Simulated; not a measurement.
# The perfect Mo wire of staggered 7-rings about a central row, part 2 of 3

Aim: is the Mo wire of staggered 7-rings about a central row a metal or a semiconductor?

DFT PBE, plane waves, PAW; relaxation of a wire's period (the session's first sound run).

So far. Step 2 (Relaxing the period): The cell's length comes to 5.129 Å with no moment.

## (3) Bands of the perfect wire

This step: DFT PBE, plane waves, PAW; bands of a perfect wire.

At the relaxed period the bands are computed along the axis; those that cross an energy going forward count the channels that a perfect wire would open there.

The input, input.yaml:

```yaml
crystal:
  lattice:
    - [13.107, 0.0, 0.0]
    - [0.0, 12.949, 0.0]
    - [0.0, 0.0, 5.1288536794]
  atoms:
    - { symbol: Mo, position: [0.311354314, 0.592059169, 0.0] }
    - { symbol: Mo, position: [0.311354314, 0.407940831, 0.0] }
    - { symbol: Mo, position: [0.453312125, 0.707076921, 0.0] }
    - { symbol: Mo, position: [0.453312125, 0.292923079, 0.0] }
    - { symbol: Mo, position: [0.630494062, 0.665514568, 0.0] }
    - { symbol: Mo, position: [0.630494062, 0.334485432, 0.0] }
    - { symbol: Mo, position: [0.710066453, 0.5, 0.0] }
    - { symbol: Mo, position: [0.500011916, 0.5, 0.25] }
    - { symbol: Mo, position: [0.289957379, 0.5, 0.5] }
    - { symbol: Mo, position: [0.369529771, 0.665514568, 0.5] }
    - { symbol: Mo, position: [0.369529771, 0.334485432, 0.5] }
    - { symbol: Mo, position: [0.546711707, 0.707076921, 0.5] }
    - { symbol: Mo, position: [0.546711707, 0.292923079, 0.5] }
    - { symbol: Mo, position: [0.688669519, 0.592059169, 0.5] }
    - { symbol: Mo, position: [0.688669519, 0.407940831, 0.5] }
    - { symbol: Mo, position: [0.500011916, 0.5, 0.75] }
kpoints:
  mp_grid: { grid: [1, 1, 16] }
  band_path: { path: ["Γ", Z], npoints: 50 }
scf:
  occupations: { method: fermi_dirac, width: 0.05 }
hamiltonian:
  xc: pbe
output:
  dos: { e_range: [-5, 4] }
  write_potential: true
  write_density: true
  volumetric_format: npy
  elf: true
```

Command:

```sh
dft run input.yaml --threads 4 --pin off --max-ram 16384MiB --backend cpu --events-out ev --progress --plain --runs-dir out
```

Numbers of over 12 decimals in the logs are rounded to 6 here.

The program printed:

```text
[...]
Crystal: 16 atoms, lattice volume = 870.482 Å³
Basis set: ecut = 420 eV, 17029 PW (Γ)
Bands: 135, of which v1, the nominal top of the filled ones, is band 112 counted from 1 (111 counted from 0)
Symmetry: 8 space group operations
[...]
k-points: 9 of 16
[...]
SCF iter   1: F=—  HF=-79270.505350 eV  |F-HF|=—  |Δ(HF+E_count)|=         —  Δρ=6.10e-3  dr2=2.80e-1  ethr=1.77e-3  ⟨swp⟩=9.3  Hψ=5714  notcnv=0
[...]
SCF iter   9: F=-79270.458201 eV  HF=-79270.458201 eV  |F-HF|=2.37e-9  |Δ(HF+E_count)|=   3.89e-8  Δρ=6.10e-7  dr2=3.18e-9  ethr=4.46e-11  ⟨swp⟩=7.4  Hψ=2814  notcnv=0
SCF 1 converged in 9 iterations: F = -79270.458201 eV  dr2 = 3.18e-9
[...]
NSCF: frozen V_eff on 51 k-points
WARN: The output density's exchange-correlation potential varies sharply where the density is thin. Do not read a vacuum level from v_tot or v_xc, or from such a field of the output density. On a cell that repeats whose density bears no net charge and no dipole along the vacuum's axis use v_es (v_loc + v_h of the components); under efield.dipole_correction with no amplitude use v_es + v_field, which holds any externa [...]
SCF converged after 9 iterations
Free energy (F): -79270.458201 eV
[...]
Internal energy: -79270.314877 eV  (E = F + TS)
E sigma→0 (E₀):  -79270.386539 eV
Entropy (-TS):   -0.143324 eV (-8.958 meV/atom)
Fermi energy:    3.443633 eV
[...]
--- Band table (eV; the first three rows and the last of 9) ---
  k-point 0: bands = [... 108 lower, 2.9871, 3.0115, 3.0292, 3.4816, 3.4833, 3.6388, 3.7311, 3.7387, ... 19 higher]
  k-point 1: bands = [... 108 lower, 3.0267, 3.0531, 3.0698, 3.4760, 3.4772, 3.5694, 3.7373, 3.7447, ... 19 higher]
  k-point 2: bands = [... 108 lower, 3.0958, 3.1563, 3.1720, 3.4102, 3.5045, 3.5062, 3.7789, 3.7856, ... 19 higher]
  k-point 8: bands = [... 108 lower, 3.0462, 3.0462, 3.0825, 3.0825, 3.2444, 3.2444, 4.0780, 4.0780, ... 19 higher]
```

It took 1.7 min on 4 threads of Arm Neoverse V1, shared host; peak memory 4.3 GiB; 6.7 min of CPU time.

In the SCF lines HF is the Harris–Foulkes energy and dr2 the Hartree energy of the density residual, in eV; the loop may stop once dr2 is under the threshold and the program's other checks hold. Hψ counts applications of the Hamiltonian.

This step gave:

* energy at zero smearing: -79270.3865 eV
* band gap: 0 eV

Electronic bands along the path, in eV, zero at the Fermi level; # counts the bands kept:

```
  point    #45    #46    #47    #48    #49    #50   #51   #52
      Γ  -0.46  -0.43  -0.41   0.04   0.04   0.20  0.29  0.30
halfway  -0.29  -0.29   0.00   0.01   0.25   0.25  0.26  0.34
      Z  -0.40  -0.40  -0.36  -0.36  -0.20  -0.20  0.63  0.63
```

Valence density in the ca plane at fractional y = 0.500, with atoms of Mo within 0.2 Å of it. It is the smooth field of the valence electrons, not physical close to the nuclei.

Ten even steps from '_' (0.0 e/Å³) to '@' (6.3 e/Å³), each cell a mean:
```
____________________________
____________________________
____________________________
____________________________
____________________________
==::____________________..--
@@##::________________..==@@
%%++..______....________--##
..________________________..
____________________________
____::----..______::----..__
__::##@@@@==..__::##@@@@==..
__..++%%##--..__..++%%##--..
____......________......____
____________________________
__________..::--::__________
..______..==@@@@##::______..
__________--##%%++..________
____________......__________
____________________________
____________________________
____________________________
____________________________
____________________________
```
Columns run along c (5.1 Å), rows up along a (13.1 Å). Atoms in or near the plane, at fractional coordinates: Mo at (0.00, 0.71), Mo at (0.25, 0.50), Mo at (0.50, 0.29), Mo at (0.75, 0.50).

Electrostatic potential energy in the ca plane at fractional y = 0.500, with atoms of Mo within 0.2 Å of it. With pseudopotentials it is smooth inside the atoms' cores, unlike the true potential.

Ten even steps from '_' (-71 eV) to '@' (7 eV), each cell a mean:
```
@@@@@@@@@@@@@@@@@@@@@@@@@@@@
@@@@@@@@@@@@@@@@@@@@@@@@@@@@
@@@@@@@@@@@@@@@@@@@@@@@@@@@@
@@@@@@@@@@@@@@@@@@@@@@@@@@@@
%%@@@@@@@@@@@@@@@@@@@@@@@@%%
--++%%@@@@@@@@@@@@@@@@%%##==
__..++%%@@@@%%%%%%@@@@##--__
__::**%%@@@@%%%%%%@@@@%%==..
**##%%@@@@@@@@@@@@@@@@@@%%##
@@@@@@%%@@@@@@@@@@@@%%@@@@@@
@@%%++====##%%@@%%++====##%%
%%++..____--##%%++..____--##
%%**::__..==%%%%**::__..==%%
@@%%##****%%@@@@%%##****%%@@
@@@@@@@@@@@@@@@@@@@@@@@@@@@@
%%@@@@@@@@##++==**%%@@@@@@%%
%%%%@@@@##--____..++%%@@@@%%
%%@@@@@@%%==..__::**%%@@@@@@
@@@@@@@@@@%%****##%%@@@@@@@@
@@@@@@@@@@@@@@@@@@@@@@@@@@@@
@@@@@@@@@@@@@@@@@@@@@@@@@@@@
@@@@@@@@@@@@@@@@@@@@@@@@@@@@
@@@@@@@@@@@@@@@@@@@@@@@@@@@@
@@@@@@@@@@@@@@@@@@@@@@@@@@@@
```
Columns run along c (5.1 Å; values clipped at the 3rd and 97th percentile), rows up along a (13.1 Å). Atoms in or near the plane, at fractional coordinates: Mo at (0.00, 0.71), Mo at (0.25, 0.50), Mo at (0.50, 0.29), Mo at (0.75, 0.50).

ELF in the ca plane at fractional y = 0.500, with atoms of Mo within 0.2 Å of it. It is the smooth field of the valence electrons, not physical close to the nuclei.

Ten even steps from '_' (0.00) to '@' (0.72), each cell a mean:
```
____________________________
____________________________
____..::::::....::::::..____
____::==++==------++++--..__
....::++**++====++****--....
%%**--==**++======****--==%%
##@@**==++++======++++==@@%%
@@@@++--++++==++==++==--##@@
==----==++++++++++++==----==
====------==++++++--------==
==--++%%##==--==--++%%##==--
==##@@##%%@@++==##@@##%%@@++
==++@@@@@@##====++@@@@@@##==
++----++==--====----++==--==
++++====------==------==++++
==++++==----**##++----++++==
====++====%%@@##@@**--++++==
====++++==%%@@%%@@**==**++==
====****----++++==::==**++==
--==****--..______::==**++==
::--====::..______..--==--::
..........__________........
____________________________
____________________________
```
Columns run along c (5.1 Å), rows up along a (13.1 Å). Atoms in or near the plane, at fractional coordinates: Mo at (0.00, 0.71), Mo at (0.25, 0.50), Mo at (0.50, 0.29), Mo at (0.75, 0.50).

Between Γ and Z the bands cross the Fermi level 9 times, so a perfect wire would conduct at least 9 G₀, with spin left out.

## (4) Another level of theory, k-mesh 1×1×12

This step: DFT LDA, plane waves, PAW; bands of a perfect wire at the PBE geometry.

The atoms stay at the PBE geometry and the functional changes. At fixed atoms LDA and the gradient-corrected functionals usually give like bands; this run checks that. Against the first PBE run of this kind, the mesh along the wire has 12 points against 16.

input.yaml: that of step 3 with these lines changed.

```diff
@@ -23,3 +23,3 @@
 kpoints:
-  mp_grid: { grid: [1, 1, 16] }
+  mp_grid: { grid: [1, 1, 12] }
   band_path: { path: ["Γ", Z], npoints: 50 }
@@ -28,8 +28,2 @@
 hamiltonian:
-  xc: pbe
-output:
-  dos: { e_range: [-5, 4] }
-  write_potential: true
-  write_density: true
-  volumetric_format: npy
-  elf: true
+  xc: lda
```

The program printed:

```text
[...]
Crystal: 16 atoms, lattice volume = 870.482 Å³
Basis set: ecut = 420 eV, 17029 PW (Γ)
Bands: 135, of which v1, the nominal top of the filled ones, is band 112 counted from 1 (111 counted from 0)
Symmetry: 8 space group operations
[...]
k-points: 7 of 12
[...]
SCF iter   1: F=—  HF=-77456.532292 eV  |F-HF|=—  |Δ(HF+E_count)|=         —  Δρ=6.98e-3  dr2=2.80e-1  ethr=1.77e-3  ⟨swp⟩=9.1  Hψ=4502  notcnv=0
[...]
SCF iter   8: F=-77456.460289 eV  HF=-77456.460289 eV  |F-HF|=3.83e-9  |Δ(HF+E_count)|=   8.17e-8  Δρ=1.29e-6  dr2=1.16e-8  ethr=4.46e-11  ⟨swp⟩=7.9  Hψ=2704  notcnv=0
SCF 1 converged in 8 iterations: F = -77456.460289 eV  dr2 = 1.16e-8
[...]
SCF converged after 8 iterations
Free energy (F): -77456.460289 eV
[...]
Internal energy: -77456.339010 eV  (E = F + TS)
E sigma→0 (E₀):  -77456.399650 eV
Entropy (-TS):   -0.121278 eV (-7.580 meV/atom)
Fermi energy:    3.155066 eV
[...]
--- Band table (eV; the first three rows and the last of 7) ---
  k-point 0: bands = [... 108 lower, 2.6951, 2.7343, 2.7512, 3.1981, 3.1998, 3.3479, 3.4518, 3.4592, ... 19 higher]
  k-point 1: bands = [... 108 lower, 2.7618, 2.8054, 2.8209, 3.1984, 3.1995, 3.2319, 3.4627, 3.4698, ... 19 higher]
  k-point 2: bands = [... 108 lower, 2.9798, 2.9828, 2.9845, 2.9947, 3.2700, 3.2719, 3.3485, 3.3491, ... 19 higher]
  k-point 6: bands = [... 108 lower, 2.7550, 2.7550, 2.7974, 2.7974, 2.9745, 2.9745, 3.7831, 3.7831, ... 19 higher]
```

It took 84 s on 4 threads; peak memory 3.9 GiB.

Numbers from this step:

| Item | Value |
| --- | --- |
| energy at zero smearing | -77456.3996 eV |

The electronic bands at the labelled points (eV, zero at the Fermi level; # counts the bands kept):

```
  point    #45    #46    #47    #48    #49    #50   #51   #52
      Γ  -0.46  -0.42  -0.40   0.04   0.04   0.19  0.30  0.30
halfway  -0.27  -0.27   0.01   0.02   0.26   0.26  0.28  0.33
      Z  -0.40  -0.40  -0.36  -0.36  -0.18  -0.18  0.63  0.63
```

Bands cross the Fermi level, as under PBE at the relaxed period.

## (5) Another level of theory, k-mesh 1×1×12 (run 2)

This step: DFT PBEsol, plane waves, PAW; bands of a perfect wire at the PBE geometry.

The atoms stay at the PBE geometry and the functional changes. At fixed atoms LDA and the gradient-corrected functionals usually give like bands; this run checks that. Against the first PBE run of this kind, the mesh along the wire has 12 points against 16.

input.yaml: that of step 4 with these lines changed.

```diff
@@ -28,2 +28,2 @@
 hamiltonian:
-  xc: lda
+  xc: pbesol
```

The program printed:

```text
[...]
Crystal: 16 atoms, lattice volume = 870.482 Å³
Basis set: ecut = 420 eV, 17029 PW (Γ)
Bands: 135, of which v1, the nominal top of the filled ones, is band 112 counted from 1 (111 counted from 0)
Symmetry: 8 space group operations
[...]
k-points: 7 of 12
[...]
--- Band table (eV; the first three rows and the last of 7) ---
  k-point 0: bands = [... 108 lower, 2.8871, 2.9136, 2.9310, 3.3854, 3.3871, 3.5523, 3.6380, 3.6452, ... 19 higher]
  k-point 1: bands = [... 108 lower, 2.9533, 2.9845, 3.0004, 3.3840, 3.3853, 3.4332, 3.6505, 3.6574, ... 19 higher]
  k-point 2: bands = [... 108 lower, 3.1551, 3.1583, 3.1611, 3.1924, 3.4546, 3.4565, 3.5134, 3.5140, ... 19 higher]
  k-point 6: bands = [... 108 lower, 2.9518, 2.9518, 2.9903, 2.9903, 3.1724, 3.1724, 3.9803, 3.9803, ... 19 higher]
[key lines of the parts left out:]
SCF converged after 8 iterations
Free energy (F): -78331.166455 eV
Fermi energy:    3.344043 eV
```

Elapsed: 84 s, on 4 threads; peak memory 4 GiB; 5.6 min of CPU time.

Bands cross the Fermi level, as under PBE at the relaxed period.

## (6) Another level of theory, cutoff 500 eV, k-mesh 1×1×12

This step: DFT r2SCAN, plane waves, PAW; bands of a perfect wire at the PBE geometry.

The atoms stay at the PBE geometry and the functional changes. r2SCAN also reads the kinetic-energy density; it often gives larger moments and wider gaps than PBE, at a higher cost. Against the first PBE run of this kind, the cutoff is 500 eV against 420 and the mesh along the wire has 12 points against 16.

input.yaml: that of step 5 with these lines changed.

```diff
@@ -28,2 +28,2 @@
 hamiltonian:
-  xc: pbesol
+  xc: r2scan
```

The program printed:

```text
[...]
Crystal: 16 atoms, lattice volume = 870.482 Å³
Basis set: ecut = 500 eV, 22159 PW (Γ), exchange–correlation on 384×384×160 points (64 copies of the dense FFT grid, shifted against one another)
Bands: 135, of which v1, the nominal top of the filled ones, is band 112 counted from 1 (111 counted from 0)
Symmetry: 8 space group operations
[...]
k-points: 7 of 12
[...]
--- Band table (eV; the first three rows and the last of 7) ---
  k-point 0: bands = [... 108 lower, 2.9633, 2.9791, 2.9792, 3.5028, 3.5049, 3.6259, 3.6956, 3.7039, ... 19 higher]
  k-point 1: bands = [... 108 lower, 3.0328, 3.0393, 3.0416, 3.4840, 3.4844, 3.5132, 3.7202, 3.7280, ... 19 higher]
  k-point 2: bands = [... 108 lower, 3.1753, 3.1899, 3.2086, 3.2709, 3.5171, 3.5171, 3.5611, 3.5623, ... 19 higher]
  k-point 6: bands = [... 108 lower, 3.0449, 3.0449, 3.0717, 3.0717, 3.2141, 3.2141, 4.1305, 4.1305, ... 19 higher]
[key lines of the parts left out:]
SCF converged after 9 iterations
Free energy (F): -79453.891069 eV
Fermi energy:    3.429925 eV
```

Run time: 1.9 min. Hardware: 4 threads; peak memory 6.1 GiB; 7.5 min of CPU time.

Bands cross the Fermi level, as under PBE at the relaxed period.

## (7) With spin-orbit coupling, k-mesh 1×1×10

This step: DFT PBE, plane waves, fully relativistic PAW; bands of a perfect wire with spin-orbit coupling.

Spin-orbit coupling mixes the spins and splits bands that cross or touch without it, so it can open or close channels. Fully relativistic datasets take the place of the scalar ones. Against the first PBE run of this kind, the mesh along the wire has 10 points against 16.

input.yaml: that of step 6 with these lines changed.

```diff
@@ -23,3 +23,3 @@
 kpoints:
-  mp_grid: { grid: [1, 1, 12] }
+  mp_grid: { grid: [1, 1, 10] }
   band_path: { path: ["Γ", Z], npoints: 50 }
@@ -28,2 +28,6 @@
 hamiltonian:
-  xc: r2scan
+  xc: pbe
+  pseudopotentials: { kind: paw_fr }
+magnetization:
+  noncollinear: true
+  spin_orbit: true
```

The program printed:

```text
[...]
non-collinear run that drives no moment, with spin-orbit: no starting moment large enough to seed its density (crystal.atoms[].spin), no starting occupations that ask for one, no magnetisation constraint and no magnetic field, so the semilocal B_xc is pinned to zero
Crystal: 16 atoms, lattice volume = 870.482 Å³
Basis set: ecut = 420 eV, 17029 PW (Γ)
Bands: 270, of which v1, the nominal top of the filled ones, is band 224 counted from 1 (223 counted from 0)
Symmetry: 8 space group operations + 8 with time reversal
[...]
k-points: 6 of 10
Projection manifold: j_resolved (fully-relativistic pseudo-atomic orbitals)
[...]
SCF iter   1: F=—  HF=-79303.826023 eV  |F-HF|=—  |Δ(HF+E_count)|=         —  Δρ=5.26e-2  dr2=6.69e1  dr2_m=0.00e0 (ungated)  ethr=3.10e-3  |M|=0.00e0 ∫|m|=0.00e0 μB  |m|>n=0.0e0 m-floor=0.0e0 τ_xc=0.0e0  β_m=1.00  ⟨swp⟩=9.3  Hψ=4491  notcnv=0  defer=2
[...]
spin=Noncollinear: LDOS preconditioning applied to the charge; magnetization (m_x, m_y, m_z) channels mix plain (no charge-response kernel on spin).
SCF iter   2: F=—  HF=-79299.647046 eV  |F-HF|=—  |Δ(HF+E_count)|=    4.18e0  Δρ=4.41e-2  dr2=7.73e1  dr2_m=0.00e0 (ungated)  ethr=3.10e-3  |M|=0.00e0 ∫|m|=0.00e0 μB  |m|>n=0.0e0 m-floor=0.0e0 τ_xc=0.0e0  β_m=0.78  ⟨swp⟩=4.5  Hψ=2309  notcnv=0  defer=26
[...]
SCF iter  11: F=-79289.114322 eV  HF=-79289.114322 eV  |F-HF|=1.62e-9  |Δ(HF+E_count)|=   5.60e-8  Δρ=9.68e-7  dr2=1.24e-8  dr2_m=0.00e0 (ungated)  ethr=4.46e-11  |M|=0.00e0 ∫|m|=0.00e0 μB  |m|>n=0.0e0 m-floor=0.0e0 τ_xc=0.0e0  ⟨swp⟩=3.7  Hψ=1725  notcnv=0
SCF 1 converged in 11 iterations: F = -79289.114322 eV  dr2 = 1.24e-8
[...]
WARN: pass on a band path, mesh or list of k-points: the 51 k-points are solved 28 at a time at the most, because the 14.40 GiB of host memory that the pass is priced against does not hold them all with the solver's workspace as planned. The pass can take longer, above all where fewer k-points are solved at a time than the run has threads. As a rule a larger memory budget leaves room for more at once. The budget is what a run with no `--max-ram-frac` typed is planned for, 0.8 of the host's memory or its container's limit. More memory there lifts it, and so does a share over 0.88 that is typed (of such a share the budget is ten elevenths): [rest of the remark cut]
SCF converged after 11 iterations
Magnetization: |M| = 0.0000 μB,  M = (+0.0000, +0.0000, +0.0000) μB
Absolute magnetization: 0.0000 μB (∫|m|)
  site 0: m = (+0.0000, +0.0000, +0.0000) μB, |m| = 0.0000 μB  (R = 0.98 Å)
  site 1: m = (+0.0000, +0.0000, +0.0000) μB, |m| = 0.0000 μB  (R = 0.98 Å)
  site 2: m = (+0.0000, +0.0000, +0.0000) μB, |m| = 0.0000 μB  (R = 0.98 Å)
  site 3: m = (+0.0000, +0.0000, +0.0000) μB, |m| = 0.0000 μB  (R = 0.98 Å)
  site 4: m = (+0.0000, +0.0000, +0.0000) μB, |m| = 0.0000 μB  (R = 0.98 Å)
  site 5: m = (+0.0000, +0.0000, +0.0000) μB, |m| = 0.0000 μB  (R = 0.98 Å)
  site 6: m = (+0.0000, +0.0000, +0.0000) μB, |m| = 0.0000 μB  (R = 0.98 Å)
  site 7: m = (+0.0000, +0.0000, +0.0000) μB, |m| = 0.0000 μB  (R = 1.06 Å)
  site 8: m = (+0.0000, +0.0000, +0.0000) μB, |m| = 0.0000 μB  (R = 0.98 Å)
  site 9: m = (+0.0000, +0.0000, +0.0000) μB, |m| = 0.0000 μB  (R = 0.98 Å)
  site 10: m = (+0.0000, +0.0000, +0.0000) μB, |m| = 0.0000 μB  (R = 0.98 Å)
  site 11: m = (+0.0000, +0.0000, +0.0000) μB, |m| = 0.0000 μB  (R = 0.98 Å)
  site 12: m = (+0.0000, +0.0000, +0.0000) μB, |m| = 0.0000 μB  (R = 0.98 Å)
  site 13: m = (+0.0000, +0.0000, +0.0000) μB, |m| = 0.0000 μB  (R = 0.98 Å)
  site 14: m = (+0.0000, +0.0000, +0.0000) μB, |m| = 0.0000 μB  (R = 0.98 Å)
  site 15: m = (+0.0000, +0.0000, +0.0000) μB, |m| = 0.0000 μB  (R = 1.06 Å)
Free energy (F): -79289.114322 eV
[...]
Internal energy: -79288.949657 eV  (E = F + TS)
E sigma→0 (E₀):  -79289.031990 eV
Entropy (-TS):   -0.164665 eV (-10.292 meV/atom)
Fermi energy:    3.443049 eV
[...]
--- Band table (eV; the first three rows and the last of 6) ---
  k-point 0: bands = [... 220 lower, 3.0353, 3.0353, 3.4765, 3.4765, 3.4871, 3.4871, 3.6384, 3.6384, ... 42 higher]
  k-point 1: bands = [... 220 lower, 3.1297, 3.1297, 3.4774, 3.4774, 3.4843, 3.4843, 3.4905, 3.4905, ... 42 higher]
  k-point 2: bands = [... 220 lower, 3.4153, 3.4153, 3.4507, 3.4507, 3.4866, 3.4866, 3.5197, 3.5197, ... 42 higher]
  k-point 5: bands = [... 220 lower, 3.1487, 3.1487, 3.1487, 3.1487, 3.2759, 3.2759, 3.2759, 3.2759, ... 42 higher]
```

The job ended after 34 min (4 threads; peak memory 12 GiB; 2.3 h of CPU time).

This step gave:

| Property | Result |
| --- | --- |
| energy at zero smearing | -79289.0320 eV |

Electronic bands along the path, in eV, zero at the Fermi level; # counts the bands kept:

```
  point    #31    #32    #33    #34    #35    #36    #37    #38
      Γ  -0.41  -0.41   0.03   0.03   0.04   0.04   0.20   0.20
halfway  -0.02  -0.02   0.03   0.03   0.24   0.24   0.24   0.24
      Z  -0.29  -0.29  -0.29  -0.29  -0.17  -0.17  -0.17  -0.17
```

Bands cross the Fermi level, as under PBE at the relaxed period, with no moment.

(Part 2 of 3 ends here.)

[Logs are printed without paths, hosts, clocks, repeated set-up lines and the standing remarks that a program may print on its own settings, such as how far it seeks lower states.]

[Hosts, paths, dates, database ids (printed as entryN), source tags and the programs' standing remarks are cut or masked in the printed files.]
